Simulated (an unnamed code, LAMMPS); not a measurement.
# A ladder of settings on Zn2+ BF4- in dimethoxyethane and tetrahydrofuran at 360 K (85 atoms), part 3 of 4

Aim: see how far forces, energy, pressure and gap of Zn2+ BF4- in dimethoxyethane and tetrahydrofuran at 360 K (85 atoms) move when the settings change, and what each change costs. A setting counts as converged where the r.m.s. difference of forces stays under 1 % of the r.m.s. force.

unnamed code; Kohn-Sham DFT, PBE+D3(BJ), PAW (set soft_2), plane waves.

The cell: 20 C, 8 O, 46 H, 2 B, 8 F and 1 Zn. The network of contacts between molecules at the start is that of the classical potential that made the cell. The density was typed from a rule of thumb and may lie off the real one at this temperature. Only the Γ point is sampled, in a cell whose shortest periodic width is 10 Å.

So far. Step 7 (Functional LDA (no dispersion)): Forces differ from the reference by 278 meV/Å r.m.s., 24 % of their size; the pressure by -2.3 GPa and the gap by -0.24 eV. Step 8 (A changed input): The fault in the input: a radius in the wrong unit (support_functions.accuracy = "low" and support_functions.radius = "4 eV"). The fix is to give the radius as a length.

### Step 9. Other settings

Changed here: magnetization.spin_polarized = true, scf.mixing.algorithm = "anderson", scf.mixing.beta = 0.3, scf.occupations.method = "tetrahedron" and starting moments = "other".

This step: Kohn-Sham DFT, PBE+D3(BJ), PAW (set soft_2), plane waves (unnamed code).

input.yaml reads:

```yaml
crystal:
  lattice:
    - [9.70304, 0.0, 0.0]
    - [0.0, 9.70304, 0.0]
    - [0.0, 0.0, 9.70304]
  atoms:
    - { symbol: C, position: [0.10958, 0.97764, 0.27092], spin: 1.0 }
    - { symbol: O, position: [0.07472, 0.10715, 0.20583], spin: 2.0 }
    - { symbol: C, position: [0.94182, 0.14308, 0.26313], spin: 1.0 }
    - { symbol: C, position: [0.90223, 0.28314, 0.21108], spin: 2.0 }
    - { symbol: O, position: [0.99216, 0.31078, 0.09473], spin: 1.0 }
    - { symbol: C, position: [0.91439, 0.39642, 0.0072], spin: 1.0 }
    - { symbol: H, position: [0.11313, 0.9823, 0.37541], spin: 1.0 }
    - { symbol: H, position: [0.04635, 0.89512, 0.24138], spin: 3.0 }
    - { symbol: H, position: [0.20873, 0.95649, 0.22731], spin: 3.0 }
    - { symbol: H, position: [0.87203, 0.07695, 0.20896], spin: 3.0 }
    - { symbol: H, position: [0.92579, 0.12742, 0.37415], spin: 2.0 }
    - { symbol: H, position: [0.79825, 0.29346, 0.18437], spin: 2.0 }
    - { symbol: H, position: [0.93497, 0.35302, 0.29153], spin: 3.0 }
    - { symbol: H, position: [0.80809, 0.37096, 0.99272], spin: 1.0 }
    - { symbol: H, position: [0.96929, 0.40245, 0.91011], spin: 1.0 }
    - { symbol: H, position: [0.91768, 0.49986, 0.0458], spin: 2.0 }
    - { symbol: C, position: [0.3972, 0.78341, 0.69807], spin: 2.0 }
    - { symbol: O, position: [0.25211, 0.73669, 0.70677], spin: 3.0 }
    - { symbol: C, position: [0.18133, 0.76516, 0.58824], spin: 2.0 }
    - { symbol: C, position: [0.04135, 0.71234, 0.61947], spin: 2.0 }
    - { symbol: O, position: [0.9824, 0.76606, 0.74211], spin: 3.0 }
    - { symbol: C, position: [0.83486, 0.74054, 0.7469], spin: 2.0 }
    - { symbol: H, position: [0.4225, 0.86086, 0.77764], spin: 1.0 }
    - { symbol: H, position: [0.46106, 0.69521, 0.72357], spin: 1.0 }
    - { symbol: H, position: [0.41677, 0.82454, 0.60141], spin: 2.0 }
    - { symbol: H, position: [0.18441, 0.87573, 0.56342], spin: 3.0 }
    - { symbol: H, position: [0.2117, 0.70567, 0.49864], spin: 1.0 }
    - { symbol: H, position: [0.97166, 0.74163, 0.53046], spin: 1.0 }
    - { symbol: H, position: [0.048, 0.5974, 0.64748], spin: 2.0 }
    - { symbol: H, position: [0.80256, 0.7737, 0.84462], spin: 2.0 }
    - { symbol: H, position: [0.81262, 0.63049, 0.72762], spin: 3.0 }
    - { symbol: H, position: [0.77656, 0.80299, 0.66976], spin: 1.0 }
    - { symbol: C, position: [0.27742, 0.55615, 0.00239], spin: 3.0 }
    - { symbol: O, position: [0.24485, 0.41384, 0.99792], spin: 3.0 }
    - { symbol: C, position: [0.2781, 0.36265, 0.86263], spin: 3.0 }
    - { symbol: C, position: [0.19544, 0.23402, 0.81902], spin: 2.0 }
    - { symbol: O, position: [0.15897, 0.15244, 0.94114], spin: 1.0 }
    - { symbol: C, position: [0.12995, 0.00911, 0.90185], spin: 2.0 }
    - { symbol: H, position: [0.31991, 0.58557, 0.09673], spin: 3.0 }
    - { symbol: H, position: [0.35085, 0.58383, 0.91691], spin: 2.0 }
    - { symbol: H, position: [0.18075, 0.60957, 0.99102], spin: 1.0 }
    - { symbol: H, position: [0.24492, 0.43769, 0.78091], spin: 3.0 }
    - { symbol: H, position: [0.39052, 0.33673, 0.8516], spin: 1.0 }
    - { symbol: H, position: [0.09719, 0.24965, 0.76424], spin: 2.0 }
    - { symbol: H, position: [0.25884, 0.17714, 0.75361], spin: 2.0 }
    - { symbol: H, position: [0.22392, 0.96431, 0.85734], spin: 3.0 }
    - { symbol: H, position: [0.04605, 0.01767, 0.82901], spin: 1.0 }
    - { symbol: H, position: [0.10098, 0.92977, 0.98917], spin: 2.0 }
    - { symbol: C, position: [0.55039, 0.20719, 0.60425], spin: 3.0 }
    - { symbol: C, position: [0.6756, 0.22334, 0.69397], spin: 2.0 }
    - { symbol: C, position: [0.77154, 0.30761, 0.60642], spin: 1.0 }
    - { symbol: O, position: [0.74403, 0.27307, 0.46474], spin: 1.0 }
    - { symbol: C, position: [0.6089, 0.20945, 0.4615], spin: 3.0 }
    - { symbol: H, position: [0.48439, 0.11607, 0.62739], spin: 3.0 }
    - { symbol: H, position: [0.4818, 0.29852, 0.60969], spin: 2.0 }
    - { symbol: H, position: [0.66334, 0.27246, 0.7956], spin: 1.0 }
    - { symbol: H, position: [0.70357, 0.11762, 0.72389], spin: 3.0 }
    - { symbol: H, position: [0.87711, 0.27951, 0.6253], spin: 3.0 }
    - { symbol: H, position: [0.74493, 0.41313, 0.62779], spin: 1.0 }
    - { symbol: H, position: [0.6352, 0.11588, 0.40882], spin: 2.0 }
    - { symbol: H, position: [0.55784, 0.27534, 0.38538], spin: 3.0 }
    - { symbol: C, position: [0.63619, 0.6001, 0.3533], spin: 3.0 }
    - { symbol: C, position: [0.58485, 0.74281, 0.31092], spin: 1.0 }
    - { symbol: C, position: [0.70986, 0.82247, 0.27101], spin: 1.0 }
    - { symbol: O, position: [0.81779, 0.7553, 0.33034], spin: 2.0 }
    - { symbol: C, position: [0.78453, 0.61025, 0.32441], spin: 3.0 }
    - { symbol: H, position: [0.60917, 0.57317, 0.46367], spin: 3.0 }
    - { symbol: H, position: [0.58144, 0.51945, 0.2868], spin: 3.0 }
    - { symbol: H, position: [0.5043, 0.73449, 0.22647], spin: 1.0 }
    - { symbol: H, position: [0.53839, 0.78692, 0.40627], spin: 1.0 }
    - { symbol: H, position: [0.71579, 0.92428, 0.29945], spin: 3.0 }
    - { symbol: H, position: [0.73485, 0.80734, 0.16097], spin: 3.0 }
    - { symbol: H, position: [0.83363, 0.55478, 0.40638], spin: 3.0 }
    - { symbol: H, position: [0.81402, 0.5658, 0.22121], spin: 2.0 }
    - { symbol: B, position: [0.47747, 0.1431, 0.08129], spin: 3.0 }
    - { symbol: F, position: [0.34932, 0.19754, 0.1376], spin: 1.0 }
    - { symbol: F, position: [0.47288, 0.02804, 0.16354], spin: 1.0 }
    - { symbol: F, position: [0.58801, 0.23058, 0.05204], spin: 1.0 }
    - { symbol: F, position: [0.45107, 0.0901, 0.95528], spin: 1.0 }
    - { symbol: B, position: [0.2112, 0.42285, 0.39672], spin: 2.0 }
    - { symbol: F, position: [0.20918, 0.35331, 0.52234], spin: 1.0 }
    - { symbol: F, position: [0.17375, 0.32547, 0.29305], spin: 2.0 }
    - { symbol: F, position: [0.33654, 0.46674, 0.35452], spin: 1.0 }
    - { symbol: F, position: [0.10784, 0.52546, 0.37315], spin: 2.0 }
    - { symbol: Zn, position: [0.16398, 0.24334, 0.10797], spin: 3.0 }
kpoints:
  mp_grid: { grid: [1, 1, 1] }
hamiltonian:
  xc: pbe
  dispersion: d3bj
scf:
  occupations: { method: tetrahedron }
  mixing: { algorithm: anderson, beta: 0.3 }
output:
  forces: true
  stress: true
  populations: true
  dos:
    method: { smearing: { sigma: 0.1 } }
    de: 0.1
    projected: { site_lists: { B: [B], C: [C], F: [F], H: [H], O: [O] } }
  eigenvalues: true
magnetization:
  spin_polarized: true
```

Command:

```console
$ dft run input.yaml --threads 4 --pin off --max-ram 8192MiB --backend cpu --events-out ev --progress --plain --runs-dir out
```

Numbers of over 12 decimals in the logs are rounded to 6 here.

Log:

```text
Warning: scf.occupations.method: one k-point leaves the tetrahedra no width, so the bands are filled by fermi_dirac at 0.0002 eV. In a gap the Fermi level, from which typed energy windows count, stands in the middle, and a product that sums over its own mesh keeps the tetrahedra and counts from the valence top. [...]
[...]
Crystal: 85 atoms, lattice volume = 913.531 Å³
Basis set: ecut = 420 eV, 17845 PW (Γ), exchange–correlation on 144×144×144 points (8 copies of the dense FFT grid, shifted against one another)
Bands: 294, of which v1, the nominal top of the filled ones, is band 124 counted from 1 (123 counted from 0)
Symmetry: 1 space group operations
[...]
k-points: 1
[... 13 lines on functional and potentials left out ...]
Starting moments: Σ|m| = 169 μB on 85 of 85 sites
[...]
SCF iter   1: F=—  HF=-20332.215458 eV  |F-HF|=—  |Δ(HF+E_count)|=         —  Δρ=1.72e-1 (↑1.13e-1 ↓1.72e-1)  dr2=2.93e2  dr2_m=1.30e2  M=10.000 μB ∫|m|=12.597 μB  β_m=0.30  ethr=3.10e-3  ⟨swp⟩=6.0  Hψ=2716  notcnv=0  defer=110
[...]
spin=Collinear: Resta preconditioning applied to the charge; magnetization (m = ρ↑ − ρ↓) channel mixes plain (no charge-response kernel on spin).
SCF iter   2: F=—  HF=-20351.895557 eV  |F-HF|=—  |Δ(HF+E_count)|=    1.97e1  Δρ=1.26e-1 (↑8.41e-2 ↓1.26e-1)  dr2=4.83e1  dr2_m=8.14e1  M=0.000 μB ∫|m|=4.789 μB  β_m=0.30  ethr=3.10e-3  ⟨swp⟩=4.0  Hψ=1289  notcnv=0  defer=162  κ⁻¹=1.0e0(r=1)
SCF iter   3: F=—  HF=-20370.989922 eV  |F-HF|=—  |Δ(HF+E_count)|=    1.91e1  Δρ=8.43e-2 (↑6.18e-2 ↓8.43e-2)  dr2=1.63e1  dr2_m=4.06e1  M=0.000 μB ∫|m|=3.496 μB  β_m=0.30  ethr=3.10e-3  ⟨swp⟩=3.0  Hψ=1123  notcnv=0  defer=162  κ⁻¹=4.3e-2(r=2)
[...]
SCF iter   7: F=—  HF=-20391.375899 eV  |F-HF|=—  |Δ(HF+E_count)|=    1.62e0  Δρ=1.77e-2 (↑1.77e-2 ↓1.75e-2)  dr2=8.59e-3  dr2_m=2.59e0  M=0.000 μB ∫|m|=1.175 μB  β_m=0.30  ethr=1.56e-5  ⟨swp⟩=4.5  Hψ=1031  notcnv=0  defer=162
[...]
spin-set hold released at iteration 7 (site moments contracting): the magnetisation degrees of freedom join the quasi-Newton model from the next iteration; the mixer history was flushed
SCF iter   8: F=—  HF=-20392.178179 eV  |F-HF|=—  |Δ(HF+E_count)|=   8.02e-1  Δρ=1.26e-2 (↑1.26e-2 ↓1.25e-2)  dr2=4.34e-3  dr2_m=1.32e0  M=0.000 μB ∫|m|=0.910 μB  β_m=0.30  ethr=3.46e-6  ⟨swp⟩=5.0  Hψ=1060  notcnv=0  defer=162  κ⁻¹=1.0e0(r=1)
SCF iter   9: F=—  HF=-20392.995600 eV  |F-HF|=—  |Δ(HF+E_count)|=   8.17e-1  Δρ=9.61e-4 (↑9.10e-4 ↓9.61e-4)  dr2=4.51e-4  dr2_m=7.25e-3  M=0.000 μB ∫|m|=0.217 μB  β_m=0.30  ethr=1.75e-6  ⟨swp⟩=7.0  Hψ=1447  notcnv=0  defer=162  κ⁻¹=3.2e-5(r=2)
[...]
SCF iter  17: F=-20393.002394 eV  HF=-20393.002394 eV  |F-HF|=5.64e-10  |Δ(HF+E_count)|=   3.74e-9  Δρ=3.50e-7 (↑3.39e-7 ↓3.50e-7)  dr2=3.26e-10  dr2_m=9.11e-10  M=0.000 μB ∫|m|=0.000 μB  β_m=0.30  ethr=1.00e-12  ⟨swp⟩=1.5  Hψ=1424  notcnv=0  κ⁻¹=4.3e-8(r=7)
SCF iter  18: F=-20393.002394 eV  HF=-20393.002394 eV  |F-HF|=4.37e-11  |Δ(HF+E_count)|=  9.20e-10  Δρ=1.17e-7 (↑1.17e-7 ↓1.07e-7)  dr2=3.36e-11  dr2_m=9.38e-11  M=0.000 μB ∫|m|=0.000 μB  ethr=1.00e-12  ⟨swp⟩=1.0  Hψ=1216  notcnv=0
SCF 1 converged in 18 iterations: F = -20393.002394 eV  dr2 = 3.36e-11
[...]
WARN: the starting moments were not kept: the SCF closed with an absolute magnetisation of 2.5e-5 μB, where they sum to 169 μB in size (85 sites). That is at most 0.1 of that sum. Measured as dr2_m measures the in/out step, that magnetisation stands 1.5e-11 eV from none, [...]
this state was not tested for a lower state beside it, because the mixer in use, unlike msr1, does not test its closes by its own steps (another_mixer; see scf.mixing.algorithm and scf.lower_state_search)
SCF converged after 18 iterations
Magnetization: 0.0000 μB (124.0000 up, 124.0000 down)
Absolute magnetization: 0.0000 μB (∫|ρ↑−ρ↓|, with the PAW one-centre terms)
[...]
Per-site moments (μB) at R_I (Å): [(4.78157475776758e-8, 0.418878), (2.4229858633295743e-7, 0.596692), (-1.3715210112879962e-7, 0.441696), (2.0757588260798556e-7, 0.431673), (2.663313628874918e-7, 0.580624), [...]
Free energy (F): -20393.002394 eV
[...]
Internal energy: -20393.002394 eV  (E = F + TS)
E sigma→0 (E₀):  -20393.002394 eV
Fermi energy:    1.516483 eV
[...]
Σ components = -20393.002394   (vs F -20393.002394, Δ=0.00e0)
--- Forces (eV/Å), atoms counted from 1 ---
  atom   1  C      1.68801849     0.73319078    -3.31358503
  atom   2  O     -2.14930292    -2.98453593     3.27500779
  atom   3  C     -1.03427549    -0.37390525    -1.42317339
  atom   4  C      2.91614599     0.31081816     2.03655530
[...]
atom  85  Zn     2.87623636     1.44086400     0.29864960
  max |Σ_I F_I| component: 7.29e-6 eV/Å
--- Stress (GPa, compression-positive) ---
        5.424687      -1.404286       1.400012
       -1.404284       4.236880       1.522783
        1.400013       1.522787       4.354305
  P = ⅓ Tr σ = 4.6720 GPa (46.720 kbar)
--- Band table (eV) ---
[...]
--- Löwdin populations: 85 sites ---
  site symbol       q [e]    m [muB]
     0      C      4.2704     0.0000
     1      O      6.3985     0.0000
     2      C      4.0755    -0.0000
[...]
84     Zn     10.4174    -0.0000
  spilling = 0.011932 (of n_electrons = 248.000000)
```

Run time: 34 s. Hardware: 4 threads of Arm Neoverse V2, shared host; peak memory 1.8 GiB; 2.2 min of CPU time.

The program notes that starting moments were not kept and the stability of the SCF solution was not settled. Further notices: tetrahedra set aside.

The program set the tetrahedra aside and kept another filling, so they aren't tested. Forces differ from the reference by 0.01 meV/Å r.m.s., 9.0e-4 % of their size. It took 34 s and 18 cycles; the reference's time can't be set against it, since the two runs asked for unlike analyses.

### Step 10. What each setting buys

Each row is set against the plane-wave reference (Kohn-Sham DFT, PBE+D3(BJ), PAW (set soft_2), plane waves; r.m.s. force component 1.15 eV/Å). Energies are set beside the reference only for runs with its functional, potentials and electron count. Times are for 4 threads of Arm Neoverse V2, shared host. The reference's time includes ELF and grids, which some other runs skip.

```tsv
run	Δ force, r.m.s. (meV/Å)	share of r.m.s. force (%)	Δ energy (meV/atom)	Δ pressure (GPa)	Δ gap (eV)	cycles	time	host memory (GiB)
reference	-	-	-	-	-	10	8.1 s	1.0
functional BLYP+D3(BJ)	141	12.2	-	0.323	0.0893	10	7.8 s	1.0
norm-conserving potentials (1320 eV)	10.6	0.920	-	-0.0227	0.0014	14	45 s	3.4
accuracy high	0.01	9.0e-4	0	0	-1.0e-4	12	8.9 s	1.0
functional LDA (no dispersion)	278	24.2	-	-2.35	-0.243	10	6.9 s	0.92
magnetization.spin_polarized = true, scf.mixing.algorithm = "anderson", scf.mixing.beta = 0.3, scf.occupations.method = "tetrahedron" and starting moments = "other"	0.01	9.0e-4	0	0	-1.0e-4	18	34 s	1.8
```

### Step 11. What the reference run shows

With the settings judged, the reference run is read for its physics.

Neighbours are counted within 1.34 Å (H-C), 1.85 Å (C-C), 1.73 Å (C-O), 1.72 Å (F-B), 2.38 Å (F-Zn), 2.20 Å (O-Zn).

Length of the force by element and coordination:

```tsv
element	coordination	atoms	mean length of the force (eV/Å)	spread	least	most
B	all	2	1.61	0.0795	1.53	1.69
C	all	20	2.20	0.765	1.15	3.79
F	all	8	2.00	0.970	0.632	3.45
F	1	6	2.08	1.04	0.632	3.45
F	2	2	1.75	0.671	1.08	2.42
H	all	46	1.14	0.653	0.153	3.27
O	all	8	3.14	1.41	1.46	5.21
O	2	4	2.56	1.08	1.46	3.81
O	3	4	3.72	1.45	1.61	5.21
Zn	all	1	3.23	0	3.23	3.23
```

Löwdin charges by element and coordination (they lack the spilled electrons, 0.035 e an atom on average):

```tsv
element	coordination	atoms	mean charge (e)	spread	least	most
B	all	2	0.891	0.0044	0.886	0.895
C	all	20	-0.157	0.0989	-0.287	-0.0205
F	all	8	-0.385	0.0227	-0.420	-0.354
F	1	6	-0.374	0.0125	-0.395	-0.354
F	2	2	-0.420	6.0e-4	-0.420	-0.419
H	all	46	0.192	0.0235	0.136	0.236
O	all	8	-0.376	0.0251	-0.417	-0.340
O	2	4	-0.356	0.014	-0.379	-0.340
O	3	4	-0.395	0.0172	-0.417	-0.369
Zn	all	1	1.58	0	1.58	1.58
```

States in the cell by windows of 1 eV, zero at the Fermi level; the larger projections on atomic orbitals stand beside the total:

```tsv
from (eV)	to (eV)	total	C p	F p	H s	O p
-10	-9	5.4	1.6	0.3	1.3	0.5
-9	-8	11.8	2.9	2.5	1.8	1.8
-8	-7	13.4	5.2	1.6	1.8	3.3
-7	-6	30.1	10.7	6.7	4.2	5.4
-6	-5	18.8	8.0	2.3	4.0	2.4
-5	-4	26.4	9.4	5.0	5.2	2.1
-4	-3	31.4	9.8	13.3	4.5	2.1
-3	-2	21.4	5.4	9.5	2.1	3.2
-2	-1	18.6	3.3	3.1	3.1	6.6
-1	0	7.4	0.7	0.0	1.4	5.1
0	1	1.3	0.1	0.0	0.2	0.9
1	4	0.0	0.0	0.0	0.0	0.0
4	5	4.6	1.1	0.0	1.3	0.1
```

With fixed occupations the program's Fermi level is the highest filled level; weight inside the gap is the broadening of levels at its edges.

Between -25 and -10 eV lie 62 more states.

Not all projections were asked for or kept, so they needn't add up to the total.

The levels nearest the highest filled one (over half full), pooled over k-points and spins:

```tsv
level less the highest filled one (eV)	occupation
-1.18	2
-1.05	2
-0.395	2
-0.221	2
-0.112	2
0	2
4.25	0
4.79	0
5.03	0
5.18	0
5.38	0
5.47	0
```

Electrostatic potential energy in the bc plane at fractional x = 0.164, with atoms of C and H and O and F and Zn within 0.2 Å of it. With pseudopotentials it is smooth inside the atoms' cores, unlike the true potential.

Ten even steps from '0' (-41 eV) to '9' (6 eV), each cell a mean:
```
675101788999999835999999987
024000688999999989999999973
016423568899999999999999972
568872027899999999999999986
889872016899999999999999999
999986468999999999999999999
999999889999999999999999999
999999999999999999987789999
999999999999999999852268999
999999999999999999830035689
999999997348999999841153489
999999996227999999876788899
999999998667789999988999999
999999999852477999999999999
899999998741343699999999988
899999973245665799999999987
689999940028899999999999864
478999951049999999999999852
788988876799999999999999875
888875336899999999999999988
999861003799999999999999999
999851002699999999999999999
999873224899999989999999999
998756668898999725899999989
```
Columns run along b (9.7 Å; values clipped at the 3rd and 97th percentile), rows up along c (9.7 Å). Atoms in or near the plane, at fractional coordinates: C at (0.77, 0.59), H at (0.88, 0.56), O at (0.15, 0.94), H at (0.61, 0.99), F at (0.33, 0.29), Zn at (0.24, 0.11).

(Continued in part 4 of 4.)

[Logs are printed without paths, hosts, clocks, repeated set-up lines and the standing remarks that a program may print on its own settings, such as how far it seeks lower states.]

[Hosts, paths, dates, database ids (printed as entryN), source tags and the programs' standing remarks are cut or masked in the printed files.]
